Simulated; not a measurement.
**ScBr3 monolayer in a perpendicular field**

Wanted: the out-of-plane response of the ScBr3 monolayer. A positive field points along +c.

Main program and level: unnamed code; plane-wave DFT, PBE-D3(BJ), built-in PAW.

## Step 1: The starting structure

The cell holds 8 atoms: 6 Br and 2 Sc. Cell: a = 7.152 Å, b = 7.152 Å, c = 37.562 Å, α = 90.0°, β = 90.0°, γ = 120.0°. Vacuum lies along c.

## Step 2: Relaxing the slab

The starting cell is a guess, so the in-plane lattice and the atoms are relaxed first, with the slab cut off from its images along the normal.

input.yaml

```yaml
crystal:
  lattice:
    - [7.1525, 0.0, 0.0]
    - [-3.57625, 6.1942467006, 0.0]
    - [0.0, 0.0, 37.5615400007]
  atoms:
    - { symbol: Br, position: [0.64, 0.0, 0.4565840485] }
    - { symbol: Br, position: [0.0, 0.64, 0.4565840485] }
    - { symbol: Br, position: [0.36, 0.36, 0.4565840485] }
    - { symbol: Sc, position: [0.3333333333, 0.6666666667, 0.5] }
    - { symbol: Sc, position: [0.6666666667, 0.3333333333, 0.5] }
    - { symbol: Br, position: [0.36, 0.0, 0.5434159515] }
    - { symbol: Br, position: [0.0, 0.36, 0.5434159515] }
    - { symbol: Br, position: [0.64, 0.64, 0.5434159515] }
  periodic: [true, true, false]
kpoints:
  mp_grid: { grid: [6, 6, 1] }
hamiltonian:
  xc: pbe
  dispersion: d3bj
scf:
  occupations: { method: fermi_dirac, width: 0.05 }
  convergence: { dr2_threshold: 1.0e-09 }
relax:
  f_tol: 0.004
  max_steps: 90
  cell: {}
output:
  write_potential: true
  write_density: true
  volumetric_format: npy
```

Launch:

```
$ dft run input.yaml --threads 4 --pin off --max-ram 6144MiB --backend cpu --events-out ev --progress --plain --runs-dir out
```

Numbers of over 12 decimals in the logs are rounded to 6 here.

What it wrote:

```text
Warning: relax.cell: scf.convergence.dr2_threshold = 1e-9 eV is looser than the 4.54885473384e-10 eV advised for a relaxation that steers and ends on the stress (1e-10 eV for each atom of the cell: 8, times the square of relax.cell.stress_2d_tol = 0.05 N/m over 13.3 Å (the atoms' height at the walk's start and 5 Å past either face), 3.770e-2 GPa, over a crystal's default 0.05). What an SCF threshold leaves in a stress goes as its square root, and in the free energy as the threshold itself, and one threshold admits the most on a small cell: [figures from the program's tests cut] Set scf.convergence.dr2_threshold to 4.54885473384e-10 eV or tighter. [rest of the remark cut]
Engine: dft, x86_64-unknown-linux-gnu
Pseudopotentials: kind: paw
Pseudopotential: Br, paw, valence charge 7, recommended cutoff 420 eV (normal), Br.paw
Pseudopotential: Sc, paw, valence charge 11, recommended cutoff 420 eV (normal), Sc.paw
Functional definition: PBE
  parameter kappa = 0.804
  parameter beta = 0.066725
  exchange = pbe_x(kappa = kappa, mu = beta*pi^2/3)
  correlation = pbe_c(beta = beta)
Crystal: 8 atoms, lattice volume = 1664.140 Å³
Basis set: ecut = 420 eV, 32435 PW (Γ), exchange–correlation on 96×96×512 points (8 copies of the dense FFT grid, shifted against one another)
Bands: 40, of which v1, the nominal top of the filled ones, is band 32 counted from 1 (31 counted from 0)
Symmetry: 12 space group operations
Space group: P-31m (ITA 162), of the structure as read, at distance tolerance 1.2e-4 Å
k-points: 7 of 36
Non-local potential: Br, projectors of the file, l = 0: 2, l = 1: 2, l = 2: 2
Non-local potential: Sc, projectors of the file, l = 0: 3, l = 1: 2, l = 2: 3, l = 3: 1
PAW form: soft (Blöchl's): semilocal exchange-correlation on the pseudo side does not see the compensation charge
PAW one-centre angular grid: Br, 110 points (default); XC on 64 Gauss nodes
PAW one-centre angular grid: Sc, 590 points (default); XC on 64 Gauss nodes
Initial density: superposition of atomic densities (neutral atoms: chi_scale 0, normalization atom), corrected by the library's trained network
Initial wavefunctions: pseudopotential atomic-orbital guess
Functional: x = pbe(κ = 0.804, μ = 0.219515), c = pbe(β = 0.066725)
SCF iter   1: F=—  HF=-20985.192718 eV  |F-HF|=—  |Δ(HF+E_count)|=         —  Δρ=5.46e-4  dr2=1.16e-2  ethr=1.77e-3  ⟨swp⟩=12.9  Hψ=1489  notcnv=0
preconditioner: auto → Resta (q_TF=auto, 1.585 Å⁻¹)  ε∞=1.8  [insulator: Δε(μ)=2.730 eV  Ē_g=7.171 eV  σ=0.050 eV  W_gap=1.00  n_scr=108 (ndim 8)  ℏωp=6.3 eV  f_vac=0.805  D(μ)=0.00/eV (n_scr^D=0)  ε∞_Penn≈1.8  vacuum switching on, ρ_ref=3.7e-3 e/Å³]
SCF iter   2: F=—  HF=-20985.196234 eV  |F-HF|=—  |Δ(HF+E_count)|=   3.52e-3  Δρ=4.32e-4  dr2=8.30e-3  ethr=1.81e-5  ⟨swp⟩=3.6  Hψ=817  notcnv=0  defer=14
SCF iter   3: F=—  HF=-20985.195144 eV  |F-HF|=—  |Δ(HF+E_count)|=   1.09e-3  Δρ=1.55e-4  dr2=3.28e-4  ethr=1.30e-5  ⟨swp⟩=2.0  Hψ=433  notcnv=0  defer=14
SCF iter   4: F=—  HF=-20985.196702 eV  |F-HF|=—  |Δ(HF+E_count)|=   1.56e-3  Δρ=4.36e-5  dr2=3.46e-5  ethr=5.13e-7  ⟨swp⟩=3.3  Hψ=595  notcnv=0  defer=14
SCF iter   5: F=—  HF=-20985.196719 eV  |F-HF|=—  |Δ(HF+E_count)|=   1.66e-5  Δρ=1.55e-5  dr2=2.99e-6  ethr=5.41e-8  ⟨swp⟩=2.7  Hψ=536  notcnv=0  defer=14
SCF iter   6: F=—  HF=-20985.196751 eV  |F-HF|=—  |Δ(HF+E_count)|=   3.19e-5  Δρ=2.88e-6  dr2=1.23e-7  ethr=4.68e-9  ⟨swp⟩=2.0  Hψ=469  notcnv=0  defer=14
SCF iter   7: F=—  HF=-20985.196751 eV  |F-HF|=—  |Δ(HF+E_count)|=   2.37e-8  Δρ=1.51e-6  dr2=2.26e-8  ethr=1.92e-10  ⟨swp⟩=3.0  Hψ=654  notcnv=0  defer=14
SCF iter   8: F=—  HF=-20985.196751 eV  |F-HF|=—  |Δ(HF+E_count)|=   2.35e-9  Δρ=4.49e-7  dr2=2.04e-9  ethr=3.53e-11  ⟨swp⟩=3.0  Hψ=521  notcnv=0  defer=14
SCF iter   9: F=-20985.196751 eV  HF=-20985.196751 eV  |F-HF|=6.18e-11  |Δ(HF+E_count)|=   3.30e-9  Δρ=1.11e-7  dr2=1.33e-10  ethr=1.56e-12  ⟨swp⟩=9.9  Hψ=1872  notcnv=0
SCF 1 converged in 9 iterations: F = -20985.196751 eV  dr2 = 1.33e-10
  greatest PAW one-centre occupation: 0.998 electrons in one spin orbital (limit 2), on the Sc atom at site 4 (counted from 0), in its partial waves of l = 0
relax step   1: F+E_penalty+E_count = -20985.19675080 eV  Δ(F+E_penalty+E_count) = +0.000e0 eV  max|allowed force component| = 8.871e-1 eV/Å  Δτ_max = 0.0000 Å  P = -3.473 N/m  Ω = 1664.140 Å³  fix = [c, alpha, beta]  reactions: c +0.000 N/m  (9 SCF iters, accepted)
Crystal: 8 atoms, lattice volume = 1619.428 Å³
Basis set: ecut = 420 eV, 31667 PW (Γ), exchange–correlation on 96×96×512 points (8 copies of the dense FFT grid, shifted against one another)
Initial density: handed on by an earlier stage of this run
Initial wavefunctions: those handed on with the density
iter 1 solved again at ethr=1.66e-3 eV; its pass at ethr=3.10e-3 eV (dr2=1.06e0 eV) is discarded
SCF iter   1: F=—  HF=-20986.082681 eV  |F-HF|=—  |Δ(HF+E_count)|=         —  Δρ=4.78e-3  dr2=1.17e0  ethr=1.66e-3  ⟨swp⟩=1.4  Hψ=1591  notcnv=0
preconditioner: auto → Resta (q_TF=auto, 1.592 Å⁻¹)  ε∞=1.7  [insulator: Δε(μ)=2.754 eV  Ē_g=7.515 eV  σ=0.050 eV  W_gap=1.00  n_scr=108 (ndim 8)  ℏωp=6.4 eV  f_vac=0.814  D(μ)=0.00/eV (n_scr^D=0)  ε∞_Penn≈1.7  vacuum switching on, ρ_ref=4.1e-3 e/Å³]
SCF iter   2: F=—  HF=-20985.975934 eV  |F-HF|=—  |Δ(HF+E_count)|=   1.07e-1  Δρ=3.77e-3  dr2=5.16e-1  ethr=1.66e-3  ⟨swp⟩=4.3  Hψ=702  notcnv=0
SCF iter   3: F=—  HF=-20985.857139 eV  |F-HF|=—  |Δ(HF+E_count)|=   1.19e-1  Δρ=9.39e-4  dr2=1.25e-2  ethr=8.06e-4  ⟨swp⟩=3.0  Hψ=545  notcnv=0  defer=14
SCF iter   4: F=—  HF=-20985.856497 eV  |F-HF|=—  |Δ(HF+E_count)|=   6.42e-4  Δρ=5.66e-4  dr2=7.72e-3  ethr=1.95e-5  ⟨swp⟩=3.0  Hψ=597  notcnv=0  defer=14
SCF iter   5: F=—  HF=-20985.854664 eV  |F-HF|=—  |Δ(HF+E_count)|=   1.83e-3  Δρ=1.27e-4  dr2=3.92e-4  ethr=1.21e-5  ⟨swp⟩=3.0  Hψ=528  notcnv=0  defer=14
SCF iter   6: F=—  HF=-20985.854611 eV  |F-HF|=—  |Δ(HF+E_count)|=   5.33e-5  Δρ=2.70e-5  dr2=1.83e-5  ethr=6.12e-7  ⟨swp⟩=2.1  Hψ=412  notcnv=0  defer=14
SCF iter   7: F=—  HF=-20985.854605 eV  |F-HF|=—  |Δ(HF+E_count)|=   6.13e-6  Δρ=9.87e-6  dr2=2.12e-6  ethr=2.86e-8  ⟨swp⟩=2.9  Hψ=522  notcnv=0  defer=14
SCF iter   8: F=—  HF=-20985.854643 eV  |F-HF|=—  |Δ(HF+E_count)|=   3.85e-5  Δρ=3.93e-6  dr2=3.44e-7  ethr=3.31e-9  ⟨swp⟩=2.7  Hψ=502  notcnv=0  defer=14
SCF iter   9: F=—  HF=-20985.854643 eV  |F-HF|=—  |Δ(HF+E_count)|=   7.63e-8  Δρ=2.35e-7  dr2=1.70e-9  ethr=5.37e-10  ⟨swp⟩=2.1  Hψ=465  notcnv=0  defer=14
[...]
SCF iter   4: F=—  HF=-20986.022102 eV  |F-HF|=—  |Δ(HF+E_count)|=   2.51e-4  Δρ=8.15e-5  dr2=1.01e-4  ethr=3.21e-6  ⟨swp⟩=2.9  Hψ=465  notcnv=0
SCF iter   5: F=—  HF=-20986.022119 eV  |F-HF|=—  |Δ(HF+E_count)|=   1.72e-5  Δρ=1.79e-5  dr2=4.26e-6  ethr=1.58e-7  ⟨swp⟩=2.4  Hψ=493  notcnv=0
SCF iter   6: F=—  HF=-20986.022139 eV  |F-HF|=—  |Δ(HF+E_count)|=   1.96e-5  Δρ=3.13e-6  dr2=3.62e-7  ethr=6.66e-9  ⟨swp⟩=2.9  Hψ=564  notcnv=0
SCF iter   7: F=—  HF=-20986.022139 eV  |F-HF|=—  |Δ(HF+E_count)|=   9.29e-9  Δρ=7.09e-7  dr2=1.03e-8  ethr=5.65e-10  ⟨swp⟩=2.6  Hψ=481  notcnv=0
SCF iter   8: F=-20986.022139 eV  HF=-20986.022139 eV  |F-HF|=3.64e-11  |Δ(HF+E_count)|=   4.86e-9  Δρ=1.90e-7  dr2=6.70e-10  ethr=1.56e-12  ⟨swp⟩=11.4  Hψ=2281  notcnv=0
SCF 3 converged in 8 iterations: F = -20986.022139 eV  dr2 = 6.70e-10
relax step   3: F+E_penalty+E_count = -20986.02213873 eV  Δ(F+E_penalty+E_count) = -1.675e-1 eV  max|allowed force component| = 2.274e-2 eV/Å  Δτ_max = 0.0729 Å  P = -0.890 N/m  Ω = 1554.785 Å³  energy of the carried Pulay correction = +1.268e-3 eV  fix = [c, alpha, beta]  reactions: c -0.000 N/m  (8 SCF iters, accepted)
[...]
relax step   4: F+E_penalty+E_count = -20986.10912536 eV  Δ(F+E_penalty+E_count) = -8.699e-2 eV  max|allowed force component| = 5.329e-2 eV/Å  Δτ_max = 0.0710 Å  P = +0.036 N/m  Ω = 1454.862 Å³  energy of the carried Pulay correction = +2.506e-3 eV  fix = [c, alpha, beta]  reactions: c +0.000 N/m  (8 SCF iters, accepted)
[...]
relax step   5: F+E_penalty+E_count = -20986.11732667 eV  Δ(F+E_penalty+E_count) = -8.201e-3 eV  max|allowed force component| = 6.844e-3 eV/Å  Δτ_max = 0.0507 Å  P = +0.006 N/m  Ω = 1443.083 Å³  energy of the carried Pulay correction = +2.657e-3 eV  fix = [c, alpha, beta]  reactions: c +0.000 N/m  (8 SCF iters, accepted)
[...]
relax step   6: F+E_penalty+E_count = -20986.11736438 eV  Δ(F+E_penalty+E_count) = -3.771e-5 eV  max|allowed force component| = 1.077e-4 eV/Å  Δτ_max = 0.0025 Å  P = +0.001 N/m  Ω = 1445.124 Å³  energy of the carried Pulay correction = +2.630e-3 eV  fix = [c, alpha, beta]  reactions: c +0.000 N/m  (6 SCF iters, accepted)
Basis set: ecut = 420 eV, 28241 PW (Γ), exchange–correlation on 90×90×512 points (8 copies of the dense FFT grid, shifted against one another)
Initial wavefunctions: pseudopotential atomic-orbital guess (no wavefunctions were taken with the density)
iter 1 solved again at ethr=1.32e-7 eV; its pass at ethr=3.10e-3 eV (dr2=8.46e-5 eV) is discarded
SCF iter   1: F=—  HF=-20986.114359 eV  |F-HF|=—  |Δ(HF+E_count)|=         —  Δρ=4.38e-5  dr2=3.48e-6  ethr=1.32e-7  ⟨swp⟩=6.0  Hψ=2785  notcnv=0
preconditioner: auto → Resta (q_TF=auto, 1.623 Å⁻¹)  ε∞=1.7  [insulator: Δε(μ)=3.005 eV  Ē_g=8.082 eV  σ=0.050 eV  W_gap=1.00  n_scr=108 (ndim 8)  ℏωp=6.8 eV  f_vac=0.808  D(μ)=0.00/eV (n_scr^D=0)  ε∞_Penn≈1.7  vacuum switching on, ρ_ref=4.7e-3 e/Å³]
SCF iter   2: F=—  HF=-20986.114403 eV  |F-HF|=—  |Δ(HF+E_count)|=   4.49e-5  Δρ=2.22e-5  dr2=8.73e-7  ethr=5.43e-9  ⟨swp⟩=3.4  Hψ=624  notcnv=0
SCF iter   3: F=—  HF=-20986.114406 eV  |F-HF|=—  |Δ(HF+E_count)|=   2.74e-6  Δρ=2.34e-6  dr2=1.33e-7  ethr=1.36e-9  ⟨swp⟩=3.0  Hψ=571  notcnv=0
SCF iter   4: F=—  HF=-20986.114406 eV  |F-HF|=—  |Δ(HF+E_count)|=   1.39e-8  Δρ=1.13e-6  dr2=3.82e-8  ethr=2.08e-10  ⟨swp⟩=2.1  Hψ=516  notcnv=0
SCF iter   5: F=—  HF=-20986.114406 eV  |F-HF|=—  |Δ(HF+E_count)|=   5.78e-9  Δρ=3.60e-7  dr2=2.26e-9  ethr=5.98e-11  ⟨swp⟩=2.7  Hψ=429  notcnv=0
SCF iter   6: F=-20986.114406 eV  HF=-20986.114406 eV  |F-HF|=1.14e-9  |Δ(HF+E_count)|=  1.82e-11  Δρ=6.85e-8  dr2=5.20e-11  ethr=1.56e-12  ⟨swp⟩=13.4  Hψ=2137  notcnv=0
SCF 7 converged in 6 iterations: F = -20986.114406 eV  dr2 = 5.20e-11
relax step   7: F+E_penalty+E_count = -20986.11440618 eV  Δ(F+E_penalty+E_count) = +2.958e-3 eV  max|allowed force component| = 1.440e-4 eV/Å  Δτ_max = 0.0000 Å  P = +0.000 N/m  Ω = 1445.124 Å³  fix = [c, alpha, beta]  reactions: c +0.000 N/m  stress off target by 4.46e-4 N/m on what of the cell is left free  SCF on the basis re-selected at this cell (its energy is not comparable with the rows above)  (6 SCF iters)
basis re-selected at this cell: Δ(F+E_penalty+E_count) = +2.958e-3 eV, ΔP = -0.000 N/m vs the last step (what re-selecting the basis moved, of the pressure what is left beyond the Pulay correction that the steps carried, after the strain that the cell walked since its last selection, with what the two solves' SCF thresholds leave and, on support functions, any second-order correction that the steps lacked; it is no measure of the basis error at this ecutwfc). The dense FFT grid was sized anew with the basis: this SCF ran on 45×45×256 points, the steps before it on 48×48×256, so part of this shift can come from that change (see relax.cell in the input reference). [rest of the remark cut]
SCF converged after 6 iterations
Free energy (F): -20986.114406 eV
Harris-Foulkes:  -20986.114406 eV  (|F-HF|=1.14e-9)
Internal energy: -20986.114406 eV  (E = F + TS)
E sigma→0 (E₀):  -20986.114406 eV
Fermi energy:    -5.711754 eV
--- Per-component energies (eV) ---
  E_band       = -1191.532680
  E_kinetic    = 1321.777042
  E_local      = -79043.958485  (includes V_loc(G=0)·N_el)
  E_nonlocal   = 581.761661
  E_hartree    = 38564.179705
  E_xc         = -1796.947069
  E_vxc        = -881.232689  (∫ρ·V_xc dr)
  E_paw        = -15388.677833  (= ΣΔE_a)
  E_vpaw       = -298.240348  (= ΣTr[D̂ρ^β])
  E_aug_tail   = 0.000017  (compensation charges beyond the density's cutoff)
  E_ewald      = 34777.219688
  E_disp       = -1.469132  (pairwise vdW)
  E_smearing   = -0.000000  (= −TS)
  E_closure    = 0.000000  (closes the sum)
  Σ components = -20986.114406   (vs F -20986.114406, Δ=0.00e0)
--- Forces (eV/Å), atoms counted from 1 ---
  atom   1  Br     0.00002392     0.00000000    -0.00014396
  atom   2  Br    -0.00001196     0.00002072    -0.00014396
  atom   3  Br    -0.00001196    -0.00002072    -0.00014396
  atom   4  Sc     0.00000000    -0.00000000     0.00000000
  atom   5  Sc     0.00000000     0.00000000    -0.00000000
  atom   6  Br    -0.00002392    -0.00000000     0.00014396
  atom   7  Br     0.00001196    -0.00002072     0.00014396
  atom   8  Br     0.00001196     0.00002072     0.00014396
  max |Σ_I F_I| component: 2.03e-18 eV/Å
--- 2D stress c σ (N/m, compression-positive) ---
        0.000446       0.000000      -0.000000
        0.000000       0.000446      -0.000000
       -0.000000      -0.000000       0.000000
  P = ½ c Tr σ = 0.0004 N/m
--- Band table (eV; the first three rows and the last of 7) ---
  k-point 0: bands = [... 28 lower, -7.4666, -7.4666, -7.1867, -7.1867, -3.8764, -3.8764, -3.8491, -3.7801, ... 4 higher]
  k-point 1: bands = [... 28 lower, -7.5369, -7.4637, -7.4612, -7.2503, -3.9679, -3.9024, -3.8523, -3.6475, ... 4 higher]
  k-point 2: bands = [... 28 lower, -7.8325, -7.5637, -7.4503, -7.3079, -4.0836, -4.0521, -3.8092, -3.6564, ... 4 higher]
  k-point 6: bands = [... 28 lower, -7.7045, -7.6726, -7.4483, -7.4483, -4.1523, -4.1523, -3.9378, -3.6487, ... 4 higher]
--- Relaxed structure (6 steps of the walk, 6 accepted, 1 SCFs on fresh bases) ---
  F+E_penalty+E_count = -20986.11440618 eV   max|allowed force component| = 1.440e-4 eV/Å   (the final SCF, on the basis selected at the relaxed cell)
  cell:  # Å, volume = 1445.1238 Å³
    - [6.665236, 0.0, 0]
    - [-3.332618, 5.772263, 0]
    - [0, 0, 37.5615400007]
  atoms:
    - { symbol: Br, position: [0.648413, 0, 0.459172] }
    - { symbol: Br, position: [5.551115123125783e-17, 0.648413, 0.459172] }
    - { symbol: Br, position: [0.351587, 0.351587, 0.459172] }
    - { symbol: Sc, position: [0.333333, 0.666667, 0.500000] }
    - { symbol: Sc, position: [0.666667, 0.333333, 0.500000] }
    - { symbol: Br, position: [0.351587, 0, 0.540828] }
    - { symbol: Br, position: [5.551115123125783e-17, 0.351587, 0.540828] }
    - { symbol: Br, position: [0.648413, 0.648413, 0.540828] }
```

Elapsed: 49 s, on 4 threads of AMD EPYC 7R43, shared host; peak memory 2.3 GiB.

Relaxation path:

| step | energy less that of the first step (eV) | largest force component (eV/Å) | volume (Å³) |
| --- | --- | --- | --- |
| 1 | 0.0000 | 0.8871 | 1664.14 |
| 2 | -0.6579 | 0.2886 | 1619.43 |
| 3 | -0.8254 | 0.0227 | 1554.78 |
| 4 | -0.9124 | 0.0533 | 1454.86 |
| 5 | -0.9206 | 0.0068 | 1443.08 |
| 6 | -0.9206 | 0.0001 | 1445.12 |
| 7* | -0.9177 | 0.0001 | 1445.12 |

Relaxation steps marked * repeat the geometry before them on a plane-wave basis chosen anew for their cell, so energy and pressure can jump there.

The run keeps the 12 symmetry operations that it works with, so distortions that break them were not tested.

| cell as run | before | after | change |
| --- | --- | --- | --- |
| a (Å) | 7.152 | 6.665 | -6.8 % |
| b (Å) | 7.152 | 6.665 | -6.8 % |

The atoms that moved most (Å, along periodic axes as changes of fractional coordinates times the final cell, across vacuum about the mean position):

| atom | dx | dy | dz | length |
| --- | --- | --- | --- | --- |
| Br6 | -0.056 | 0.000 | -0.097 | 0.112 |
| Br7 | 0.028 | -0.049 | -0.097 | 0.112 |
| Br8 | 0.028 | 0.049 | -0.097 | 0.112 |
| Br3 | -0.028 | -0.049 | 0.097 | 0.112 |
| Br2 | -0.028 | 0.049 | 0.097 | 0.112 |
| Br1 | 0.056 | 0.000 | 0.097 | 0.112 |

Numbers from this step:

```
gap on the k-mesh : 3.005 eV
```

The lattice constant a goes from 7.152 to 6.665 Å.

[end of part 1 of 2]

[Logs are printed without paths, hosts, clocks, repeated set-up lines and the standing remarks that a program may print on its own settings, such as how far it seeks lower states.]

[Hosts, paths, dates, database ids (printed as entryN), source tags and the programs' standing remarks are cut or masked in the printed files.]

[Maps of the electrostatic potential energy from the program leave out the sawtooth potential of an applied field or a dipole correction, so their vacuum need not be flat; planar profiles and work functions include it.]
